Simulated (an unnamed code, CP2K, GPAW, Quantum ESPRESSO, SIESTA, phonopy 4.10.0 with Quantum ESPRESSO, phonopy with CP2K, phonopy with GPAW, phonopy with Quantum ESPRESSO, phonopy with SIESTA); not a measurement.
## In2S (Fm-3m): zone-centre modes from displaced atoms

Wanted: relaxed cell and Γ modes of In2S (Fm-3m), from more than one program.

Method: DFT LDA, scalar-relativistic, plane waves, JTH PAW pseudopotentials (first level), in Quantum ESPRESSO 7.5.

The structure was built from a prototype and need not be the compound's stable phase.

### Step 1. The structure

Symmetry: Fm-3m, No. 225, cubic system. Conventional cell: a = 6.961 Å, b = 6.961 Å, c = 6.961 Å, α = 90.00°, β = 90.00°, γ = 90.00°. Nearest to S lie 8 In at 3.01 Å. In has 4 S at 3.01 Å nearest. Farther neighbours and most contacts between anions are not listed.

### Step 2. A probe with smearing

A cheap run with smearing and empty bands tells whether the crystal has a gap, which sets the smearing width and the k meshes later on.

This step: DFT LDA, scalar-relativistic, plane waves, PAW; PAW set soft_1 (unnamed code).

The input, input.yaml:

```yaml
crystal:
  lattice:
    - [0.0, 3.48073, 3.48073]
    - [3.48073, 0.0, 3.48073]
    - [3.48073, 3.48073, 0.0]
  atoms:
    - { symbol: S, position: [0.0, 0.0, 0.0] }
    - { symbol: In, position: [0.25, 0.25, 0.25] }
    - { symbol: In, position: [0.75, 0.75, 0.75] }
kpoints:
  mp_grid: { grid: [4, 4, 4] }
hamiltonian:
  xc: lda
  pseudopotentials: { kind: paw, paw: { folder: soft_1 }, xc_functional: pbe }
scf:
  occupations: { method: gaussian, width: 0.1 }
output:
  forces: true
  stress: true
  eigenvalues: true
```

Started as:

```sh
$ dft run input.yaml --threads 4 --pin off --max-ram 9216MiB --backend cpu --events-out ev --progress --plain --runs-dir out
```

Numbers of over 12 decimals in the logs are rounded to 6 here.

The program printed:

```text
Engine: dft, aarch64-unknown-linux-gnu
Pseudopotentials: kind: paw
Pseudopotential: S, paw, valence charge 6, recommended cutoff 420 eV (normal), soft_1/S.paw
Pseudopotential: In, paw, valence charge 13, recommended cutoff 420 eV (normal), soft_1/In.paw
Functional definition: SPW92
  exchange = slater_x
  correlation = pw_c
Crystal: 3 atoms, lattice volume = 84.341 Å³
Basis set: ecut = 420 eV, 1639 PW (Γ)
Bands: 20, of which v1, the nominal top of the filled ones, is band 16 counted from 1 (15 counted from 0)
Symmetry: 48 space group operations
Space group: Fm-3m (ITA 225), of the structure as read, at distance tolerance 4.4e-5 Å
k-points: 8 of 64
Non-local potential: S, projectors of the file, l = 0: 2, l = 1: 2, l = 2: 1
Non-local potential: In, projectors of the file, l = 0: 2, l = 1: 2, l = 2: 2, l = 3: 1
PAW form: soft (Blöchl's): semilocal exchange-correlation on the pseudo side does not see the compensation charge
[...]
E_ewald      = -2413.164179
  E_core_change = 0.722267  (= ΣΔE_core)
  E_smearing   = -0.007958  (= −TS)
  E_closure    = -0.000000  (closes the sum)
  Σ components = -11783.868319   (vs F -11783.868319, Δ=0.00e0)
--- Forces (eV/Å), atoms counted from 1 ---
  atom   1  S     -0.00000000     0.00000000    -0.00000000
  atom   2  In    -0.00000000    -0.00000000    -0.00000000
  atom   3  In    -0.00000000    -0.00000000     0.00000000
  max |Σ_I F_I| component: 3.70e-17 eV/Å
--- Stress (GPa, compression-positive) ---
       -0.543210      -0.000000       0.000000
       -0.000000      -0.543210       0.000000
        0.000000      -0.000000      -0.543210
  P = ⅓ Tr σ = -0.5432 GPa (-5.432 kbar)
--- Band table (eV; the first three rows and the last of 8) ---
  k-point 0: bands = [... 12 lower, 4.4619, 4.4619, 4.4619, 6.3246, 7.7824, 7.7824, 7.7824, 12.3638]
  k-point 1: bands = [... 12 lower, 3.7336, 4.1957, 4.1957, 6.2843, 8.3467, 8.3467, 9.8433, 11.2908]
  k-point 2: bands = [... 12 lower, 2.9382, 3.9929, 3.9929, 7.7377, 8.5624, 8.5624, 9.9100, 11.6655]
  k-point 7: bands = [... 12 lower, 1.2684, 2.9422, 6.5043, 6.5043, 7.6525, 8.1443, 11.1331, 11.1331]
[key lines of the parts left out:]
SCF converged after 6 iterations
Free energy (F): -11783.868319 eV
Fermi energy:    7.661202 eV
```

It took 0.38 s on 4 threads of Arm Neoverse V2, shared host; peak memory 0.3 GiB; 1 s of CPU time.

Numbers from this step:

- pressure: -0.5432 GPa
- volume per atom: 28.11 Å³
- gap on the k-mesh: 0 eV

No gap opens on this mesh, so smearing is kept; the start stands at -0.54 GPa.

### Step 3. The level's own cell, Quantum ESPRESSO LDA

A level has its own equilibrium cell, which is sought here; levels that aren't relaxed below take the first one's cell. Plane waves with JTH PAW potentials: the basis doesn't move with the atoms and converges with the cutoff.

This step: DFT LDA, scalar-relativistic, plane waves, JTH PAW pseudopotentials (Quantum ESPRESSO 7.5).

The input, relax.py:

```python
import os
import numpy as np
from ase.io import read, write
from ase.calculators.espresso import Espresso, EspressoProfile
from ase.constraints import FixSymmetry
from ase.optimize import BFGS
from ase.filters import FrechetCellFilter

def calculator(label):
    return Espresso(profile=EspressoProfile(command='mpirun -n 4 pw.x -nk 4', pseudo_dir=os.path.abspath('pseudo')), directory=label,
                    pseudopotentials={'S': 'S.upf', 'In': 'In.upf'}, kpts=(10, 10, 10),
                    input_data=dict(ecutwfc=54.0, ecutrho=270.0, occupations='smearing', smearing='fd', degauss=0.00735, conv_thr=1e-10,
                                    mixing_beta=0.7, electron_maxstep=200, tprnfor=True, tstress=True, disk_io='none'))

atoms = read('POSCAR')
atoms.set_constraint(FixSymmetry(atoms, symprec=1e-3))
atoms.calc = calculator('relax')
opt = BFGS(FrechetCellFilter(atoms), trajectory='relax.traj')
if not opt.run(fmax=0.002, steps=80):
    raise RuntimeError('relaxation not converged')
print('cell', atoms.cell.cellpar().round(4), 'volume per atom', round(atoms.get_volume() / len(atoms), 4))
```

The input, POSCAR:

```
S  In
 1.0000000000000000
     0.0000000000000000    3.4807299999999999    3.4807299999999999
     3.4807299999999999    0.0000000000000000    3.4807299999999999
     3.4807299999999999    3.4807299999999999    0.0000000000000000
 S   In 
   1   2
Direct
  0.0000000000000000  0.0000000000000000 -0.0000000000000000
  0.2500000000000000  0.2500000000000000  0.2500000000000000
  0.7499999999999999  0.7499999999999999  0.7500000000000001
```

Started as:

```sh
$ python relax.py
```

The program printed:

```text
[clock times left out]
Step          Energy          fmax
BFGS:    0   -11762.012934        0.285826
BFGS:    1   -11762.015219        0.263813
BFGS:    2   -11762.020093        0.018972
BFGS:    3   -11762.021124        0.001056
cell [ 4.8416  4.8416  4.8416 60.     60.     60.    ] volume per atom 26.7498
```

Relaxation path:

| step | energy less that of the first step (eV) | volume (Å³) |
| --- | --- | --- |
| 1 | 0.0000 | 84.34 |
| 2 | -0.0023 | 84.00 |
| 3 | -0.0072 | 79.99 |
| 4 | -0.0082 | 80.25 |

| conventional cell, symmetrised | before | after | change |
| --- | --- | --- | --- |
| a (Å) | 6.961 | 6.847 | -1.6 % |
| b (Å) | 6.961 | 6.847 | -1.6 % |
| c (Å) | 6.961 | 6.847 | -1.6 % |
| volume (Å³/atom) | 28.11 | 26.75 | -4.9 % |

Final coordinates:

```xyz
3
Lattice="0.0000 3.4235 3.4235 3.4235 0.0000 3.4235 3.4235 3.4235 0.0000" Properties=species:S:1:pos:R:3 pbc="T T T"
S     0.0000    0.0000    0.0000
In    1.7118    1.7118    1.7118
In    5.1353    5.1353    5.1353
```

Worked out from the results:

| Item | Value |
| --- | --- |
| volume per atom | 26.75 Å³ |

The cutoff is raised for this step, since the stress converges more slowly than the forces and a low one would shrink the cell.

### Step 4. Forces on displaced atoms, Quantum ESPRESSO LDA (own cell)

At the zone centre all cells move alike, so single atoms of the unit cell are moved, by 0.01 Å along the few directions that symmetry leaves unlike.

The input, forces.py:

```python
import os
import numpy as np
from ase.io import read, write
from ase.calculators.espresso import Espresso, EspressoProfile
from glob import glob

def calculator(label):
    return Espresso(profile=EspressoProfile(command='mpirun -n 4 pw.x -nk 4', pseudo_dir=os.path.abspath('pseudo')), directory=label,
                    pseudopotentials={'S': 'S.upf', 'In': 'In.upf'}, kpts=(10, 10, 10),
                    input_data=dict(ecutwfc=40.0, ecutrho=200.0, occupations='smearing', smearing='fd', degauss=0.00735, conv_thr=1e-10,
                                    mixing_beta=0.7, electron_maxstep=200, tprnfor=True, tstress=False, disk_io='none'))

forces = []
for name in sorted(glob('POSCAR-*')):
    atoms = read(name, format='vasp')
    atoms.calc = calculator(name.replace('POSCAR', 'disp'))
    forces.append(atoms.get_forces())
    print(name, 'energy', round(atoms.get_potential_energy(), 6), 'eV  largest force', round(float(abs(forces[-1]).max()), 5), 'eV/A', flush=True)
np.save('forces.npy', np.array(forces))
```

The input, POSCAR:

```
S  In
 1.0000000000000000
     0.0000000000000000    3.4235022999999996    3.4235023000000009
     3.4235023000000000    0.0000000000000000    3.4235023000000013
     3.4235023000000009    3.4235023000000000    0.0000000000000000
 S   In 
   1   2
Direct
  0.0000000000000000 -0.0000000000000000  0.0000000000000000
  0.2500000000000001  0.2499999999999999  0.2500000000000001
  0.7500000000000000  0.7499999999999999  0.7500000000000001
```

The input, displace.py:

```python
import phonopy
from phonopy.interface.calculator import read_crystal_structure, write_supercells_with_displacements

cell, info = read_crystal_structure('POSCAR', interface_mode='vasp')
ph = phonopy.Phonopy(cell, supercell_matrix=[1, 1, 1], primitive_matrix='P')
ph.generate_displacements(distance=0.01)
write_supercells_with_displacements('vasp', ph.supercell, ph.supercells_with_displacements)
ph.save('phonopy_disp.yaml')
print(len(ph.supercells_with_displacements), 'displaced supercells of', len(ph.supercell), 'atoms')
```

Started as:

```sh
$ python displace.py
$ python forces.py
```

The program printed:

```text
POSCAR-001 energy -11761.970635 eV  largest force 0.01268 eV/A
POSCAR-002 energy -11761.970625 eV  largest force 0.01404 eV/A
```

The largest force components lie between 0.013 and 0.014 eV/Å. The forces are taken at 40 Ry, well under the cutoff of the relaxation, so they carry a larger basis error.

### Step 5. From forces to phonons, Quantum ESPRESSO LDA (own cell)

Forces over shifts give the constants, symmetry fills in the rest, and the drift of the forces is removed so that the acoustic modes vanish at Γ.

The input, phonons.py:

```python
import numpy as np
import phonopy

ph = phonopy.load('phonopy_disp.yaml', produce_fc=False, is_nac=False)
f = np.load('forces.npy')
ph.forces = f - f.mean(axis=1, keepdims=True)
ph.produce_force_constants()
ph.symmetrize_force_constants()
ph.run_qpoints([[0, 0, 0]])
print('THz', np.round(ph.qpoints.frequencies[0], 3))
ph.set_irreps([0, 0, 0], degeneracy_tolerance=0.05)
ph.show_irreps()
```

Started as:

```sh
$ python phonons.py
```

The program printed:

```text
THz [0.    0.    0.    2.557 2.557 2.557 3.949 3.949 3.949]

-------------------------------
  Irreducible representations
-------------------------------
q-point: [0. 0. 0.]
Point group: m-3m
Point group at q-point: m-3m

Original rotation matrices:

     1         2         3         4         5         6
 --------  --------  --------  --------  --------  --------
  1  0  0  -1  0  0   1  1  1  -1 -1 -1   0  1  0   0 -1  0
  0  1  0   0 -1  0   0  0 -1   0  0  1   1  0  0  -1  0  0
  0  0  1   0  0 -1  -1  0  0   1  0  0  -1 -1 -1   1  1  1

     7         8         9        10        11        12
 --------  --------  --------  --------  --------  --------
  0  0 -1   0  0  1  -1 -1 -1   1  1  1   0 -1  0   0  1  0
  1  1  1  -1 -1 -1   0  0  1   0  0 -1  -1  0  0   1  0  0
  0 -1  0   0  1  0   0  1  0   0 -1  0   0  0 -1   0  0  1

    13        14        15        16        17        18
 --------  --------  --------  --------  --------  --------
  0  0  1   0  0 -1  -1  0  0   1  0  0   0  0  1   0  0 -1
 -1 -1 -1   1  1  1   0 -1  0   0  1  0   1  0  0  -1  0  0
  1  0  0  -1  0  0   1  1  1  -1 -1 -1   0  1  0   0 -1  0

    19        20        21        22        23        24
 --------  --------  --------  --------  --------  --------
 -1  0  0   1  0  0  -1 -1 -1   1  1  1   0 -1  0   0  1  0
  1  1  1  -1 -1 -1   0  1  0   0 -1  0   0  0 -1   0  0  1
  0  0 -1   0  0  1   1  0  0  -1  0  0   1  1  1  -1 -1 -1

    25        26        27        28        29        30
 --------  --------  --------  --------  --------  --------
  0  1  0   0 -1  0   0  0 -1   0  0  1   1  0  0  -1  0  0
 -1 -1 -1   1  1  1   0 -1  0   0  1  0   0  0  1   0  0 -1
  0  0  1   0  0 -1  -1  0  0   1  0  0  -1 -1 -1   1  1  1

    31        32        33        34        35        36
 --------  --------  --------  --------  --------  --------
  1  1  1  -1 -1 -1   0  1  0   0 -1  0   0  0 -1   0  0  1
[...]
37        38        39        40        41        42
 --------  --------  --------  --------  --------  --------
[...]
43        44        45        46        47        48
 --------  --------  --------  --------  --------  --------
[...]
Transformation matrix:

 0.000  0.500  0.500
 0.500  0.000  0.500
 0.500  0.500  0.000

Rotation matrices after transformation matrix:

     E         i        C4        S4       C4^2       sgh
 --------  --------  --------  --------  --------  --------
[...]
C4        S4       C4^2       sgh       C2        sgd
 --------  --------  --------  --------  --------  --------
[...]
C4^2       sgh       C2        sgd       C3        S6
 --------  --------  --------  --------  --------  --------
[...]
C2        sgd       C3        S6        C4        S4
 --------  --------  --------  --------  --------  --------
[...]
C3        S6        C2        sgd       C3        S6
 --------  --------  --------  --------  --------  --------
[...]
C4        S4        C3        S6        C4        S4
 --------  --------  --------  --------  --------  --------
[...]
0  1  0   0 -1  0   0  0  1   0  0 -1   0  0  1   0  0 -1
  1  0  0  -1  0  0   1  0  0  -1  0  0   0 -1  0   0  1  0

    C3        S6        C2        sgd       C3        S6
 --------  --------  --------  --------  --------  --------
  0 -1  0   0  1  0  -1  0  0   1  0  0   0 -1  0   0  1  0
  0  0  1   0  0 -1   0  0  1   0  0 -1   0  0 -1   0  0  1
 -1  0  0   1  0  0   0  1  0   0 -1  0   1  0  0  -1  0  0

    C2        sgd       C3        S6        C4        S4
 --------  --------  --------  --------  --------  --------
 -1  0  0   1  0  0   0  1  0   0 -1  0   1  0  0  -1  0  0
  0  0 -1   0  0  1   0  0 -1   0  0  1   0  0 -1   0  0  1
  0 -1  0   0  1  0  -1  0  0   1  0  0   0  1  0   0 -1  0

Character table:

  1 (  -0.000): T1u
    ( 3,   0.0) ( 3, 180.0) ( 1,   0.0) ( 1, 180.0) ( 1, 180.0) ( 1,   0.0)
    ( 1,   0.0) ( 1, 180.0) ( 1, 180.0) ( 1,   0.0) ( 1, 180.0) ( 1,   0.0)
    ( 1, 180.0) ( 1,   0.0) ( 1, 180.0) ( 1,   0.0) ( 0,   0.0) ( 0,   0.0)
    ( 1, 180.0) ( 1,   0.0) ( 0,   0.0) ( 0,   0.0) ( 1,   0.0) ( 1, 180.0)
    ( 0,   0.0) ( 0,   0.0) ( 1, 180.0) ( 1,   0.0) ( 0,   0.0) ( 0,   0.0)
    ( 1,   0.0) ( 1, 180.0) ( 0,   0.0) ( 0,   0.0) ( 1,   0.0) ( 1, 180.0)
    ( 0,   0.0) ( 0,   0.0) ( 1, 180.0) ( 1,   0.0) ( 0,   0.0) ( 0,   0.0)
    ( 1, 180.0) ( 1,   0.0) ( 0,   0.0) ( 0,   0.0) ( 1,   0.0) ( 1, 180.0)

  4 (   2.557): T2g
    ( 3,   0.0) ( 3,   0.0) ( 1, 180.0) ( 1, 180.0) ( 1, 180.0) ( 1, 180.0)
    ( 1, 180.0) ( 1, 180.0) ( 1, 180.0) ( 1, 180.0) ( 1,   0.0) ( 1,   0.0)
    ( 1, 180.0) ( 1, 180.0) ( 1,   0.0) ( 1,   0.0) ( 0,   0.0) ( 0,   0.0)
    ( 1,   0.0) ( 1,   0.0) ( 0,   0.0) ( 0,   0.0) ( 1, 180.0) ( 1, 180.0)
    ( 0,   0.0) ( 0,   0.0) ( 1,   0.0) ( 1,   0.0) ( 0,   0.0) ( 0,   0.0)
    ( 1, 180.0) ( 1, 180.0) ( 0,   0.0) ( 0,   0.0) ( 1, 180.0) ( 1, 180.0)
    ( 0,   0.0) ( 0,   0.0) ( 1,   0.0) ( 1,   0.0) ( 0,   0.0) ( 0,   0.0)
    ( 1,   0.0) ( 1,   0.0) ( 0,   0.0) ( 0,   0.0) ( 1, 180.0) ( 1, 180.0)

  7 (   3.949): T1u
    ( 3,   0.0) ( 3, 180.0) ( 1,   0.0) ( 1, 180.0) ( 1, 180.0) ( 1,   0.0)
    ( 1,   0.0) ( 1, 180.0) ( 1, 180.0) ( 1,   0.0) ( 1, 180.0) ( 1,   0.0)
    ( 1, 180.0) ( 1,   0.0) ( 1, 180.0) ( 1,   0.0) ( 0,   0.0) ( 0,   0.0)
    ( 1, 180.0) ( 1,   0.0) ( 0,   0.0) ( 0,   0.0) ( 1,   0.0) ( 1, 180.0)
    ( 0,   0.0) ( 0,   0.0) ( 1, 180.0) ( 1,   0.0) ( 0,   0.0) ( 0,   0.0)
    ( 1,   0.0) ( 1, 180.0) ( 0,   0.0) ( 0,   0.0) ( 1,   0.0) ( 1, 180.0)
    ( 0,   0.0) ( 0,   0.0) ( 1, 180.0) ( 1,   0.0) ( 0,   0.0) ( 0,   0.0)
    ( 1, 180.0) ( 1,   0.0) ( 0,   0.0) ( 0,   0.0) ( 1,   0.0) ( 1, 180.0)
```

Worked out from the results:

- highest optical zone-centre mode (no LO-TO term): 131.7 cm⁻¹
- lowest optical zone-centre mode: 85.28 cm⁻¹

No LO-TO term; unit eigenvectors of the mass-weighted matrix. The modes at Γ (shares of kinetic energy by element, %):

| mode | frequency (cm⁻¹) | symmetry | S % | In % |
| --- | --- | --- | --- | --- |
| 1 | 0.0 | T1u | 12 | 88 |
| 2 | 0.0 | T1u | 12 | 88 |
| 3 | 0.0 | T1u | 12 | 88 |
| 4 | 85.3 | T2g | 0 | 100 |
| 5 | 85.3 | T2g | 0 | 100 |
| 6 | 85.3 | T2g | 0 | 100 |
| 7 | 131.7 | T1u | 88 | 12 |
| 8 | 131.7 | T1u | 88 | 12 |
| 9 | 131.7 | T1u | 88 | 12 |

Displacements in mode 5 (85.3 cm⁻¹), the largest set to 1:
```
S1   0.00  0.00  0.00
In2  0.13  0.20  1.00
In3 -0.13 -0.20 -1.00
```

Displacements in mode 8 (131.7 cm⁻¹), the largest set to 1:
```
S1   0.00  0.00  1.00
In2  0.00  0.00 -0.14
In3  0.00  0.00 -0.14
```

The lowest optical mode at Γ lies at 85 cm⁻¹.

### Step 6. Relaxing the cell, GPAW LDA

A level has its own equilibrium cell, which is sought here; levels that aren't relaxed below take the first one's cell. Plane waves don't move with the atoms and converge with the cutoff; the PAW setups add fixed atomic parts.

This step: DFT LDA, scalar-relativistic, plane waves, GPAW PAW setups (GPAW 26.7.0).

The input, relax.py:

```python
import os
import numpy as np
from ase.io import read, write
from gpaw import GPAW, PW, FermiDirac
from ase.constraints import FixSymmetry
from ase.optimize import BFGS
from ase.filters import FrechetCellFilter

def calculator(label):
    return GPAW(mode=PW(650), xc='LDA', kpts={'size': (10, 10, 10), 'gamma': True}, occupations=FermiDirac(0.1),
                convergence={'forces': 1e-4, 'density': 1e-7}, maxiter=200, txt=label + '.txt')

atoms = read('POSCAR')
atoms.set_constraint(FixSymmetry(atoms, symprec=1e-3))
atoms.calc = calculator('relax')
opt = BFGS(FrechetCellFilter(atoms), trajectory='relax.traj')
if not opt.run(fmax=0.002, steps=80):
    raise RuntimeError('relaxation not converged')
print('cell', atoms.cell.cellpar().round(4), 'volume per atom', round(atoms.get_volume() / len(atoms), 4))
```

POSCAR is that of step 4.

Started as:

```sh
$ mpirun -n 4 gpaw python relax.py
```

The program printed:

```text
[clock times left out]
Step          Energy          fmax
BFGS:    0      -11.559559        0.054214
BFGS:    1      -11.559694        0.049563
BFGS:    2      -11.560421        0.000461
cell [ 4.8562  4.8562  4.8562 60.     60.     60.    ] volume per atom 26.9924
cell [ 4.8562  4.8562  4.8562 60.     60.     60.    ] volume per atom 26.9924
cell [ 4.8562  4.8562  4.8562 60.     60.     60.    ] volume per atom 26.9924
cell [ 4.8562  4.8562  4.8562 60.     60.     60.    ] volume per atom 26.9924
```

The steps of the relaxation:

| step | energy less that of the first step (eV) | volume (Å³) |
| --- | --- | --- |
| 1 | 0.0000 | 80.25 |
| 2 | -0.0001 | 80.31 |
| 3 | -0.0009 | 80.98 |

| conventional cell, symmetrised | before | after | change |
| --- | --- | --- | --- |
| a (Å) | 6.847 | 6.868 | +0.3 % |
| b (Å) | 6.847 | 6.868 | +0.3 % |
| c (Å) | 6.847 | 6.868 | +0.3 % |
| volume (Å³/atom) | 26.75 | 26.99 | +0.9 % |

The relaxed structure:

```xyz
3
Lattice="0.0000 3.4338 3.4338 3.4338 0.0000 3.4338 3.4338 3.4338 0.0000" Properties=species:S:1:pos:R:3 pbc="T T T"
S     0.0000    0.0000    0.0000
In    1.7169    1.7169    1.7169
In    5.1507    5.1507    5.1507
```

Numbers from this step:

- volume per atom: 26.99 Å³

Its volume is 0.9 % above that of the first level. The cutoff is raised for this step, since the stress converges more slowly than the forces and a low one would shrink the cell.

### Step 7. Forces on displaced atoms, GPAW LDA (own cell)

The input, forces.py:

```python
import os
import numpy as np
from ase.io import read, write
from gpaw import GPAW, PW, FermiDirac
from glob import glob
from ase.parallel import parprint, world

def calculator(label):
    return GPAW(mode=PW(500), xc='LDA', kpts={'size': (10, 10, 10), 'gamma': True}, occupations=FermiDirac(0.1),
                convergence={'forces': 1e-4, 'density': 1e-7}, maxiter=200, txt=label + '.txt')

forces = []
for name in sorted(glob('POSCAR-*')):
    atoms = read(name, format='vasp')
    atoms.calc = calculator(name.replace('POSCAR', 'disp'))
    forces.append(atoms.get_forces())
    parprint(name, 'energy', round(atoms.get_potential_energy(), 6), 'eV  largest force', round(float(abs(forces[-1]).max()), 5), 'eV/A', flush=True)
if world.rank == 0:
    np.save('forces.npy', np.array(forces))
```

The input, POSCAR:

```
S  In
 1.0000000000000000
     0.0000000000000000    3.4338191000000009    3.4338190999999991
     3.4338190999999987    0.0000000000000000    3.4338190999999991
     3.4338190999999987    3.4338191000000009    0.0000000000000000
 S   In 
   1   2
Direct
  0.0000000000000000  0.0000000000000000  0.0000000000000000
  0.2500000000000000  0.2500000000000000  0.2500000000000000
  0.7499999999999999  0.7500000000000000  0.7500000000000000
```

displace.py is that of step 4.

Started as:

```sh
$ python displace.py
$ mpirun -n 4 gpaw python forces.py
```

The program printed:

```text
POSCAR-001 energy -11.510505 eV  largest force 0.01182 eV/A
POSCAR-002 energy -11.510495 eV  largest force 0.0133 eV/A
```

Worked out from the results:

| Property | Result |
| --- | --- |
| net force left over, by displaced cell | 0, 0 eV/Å |

The largest force components lie between 0.012 and 0.013 eV/Å.

(Part 1 of 3 ends here.)

[Host names and launcher messages were left out of these logs when they were recorded.]

[Logs are printed without paths, hosts, clocks, repeated set-up lines and the standing remarks that a program may print on its own settings, such as how far it seeks lower states.]

[Hosts, paths, dates, database ids (printed as entryN), source tags and the programs' standing remarks are cut or masked in the printed files.]
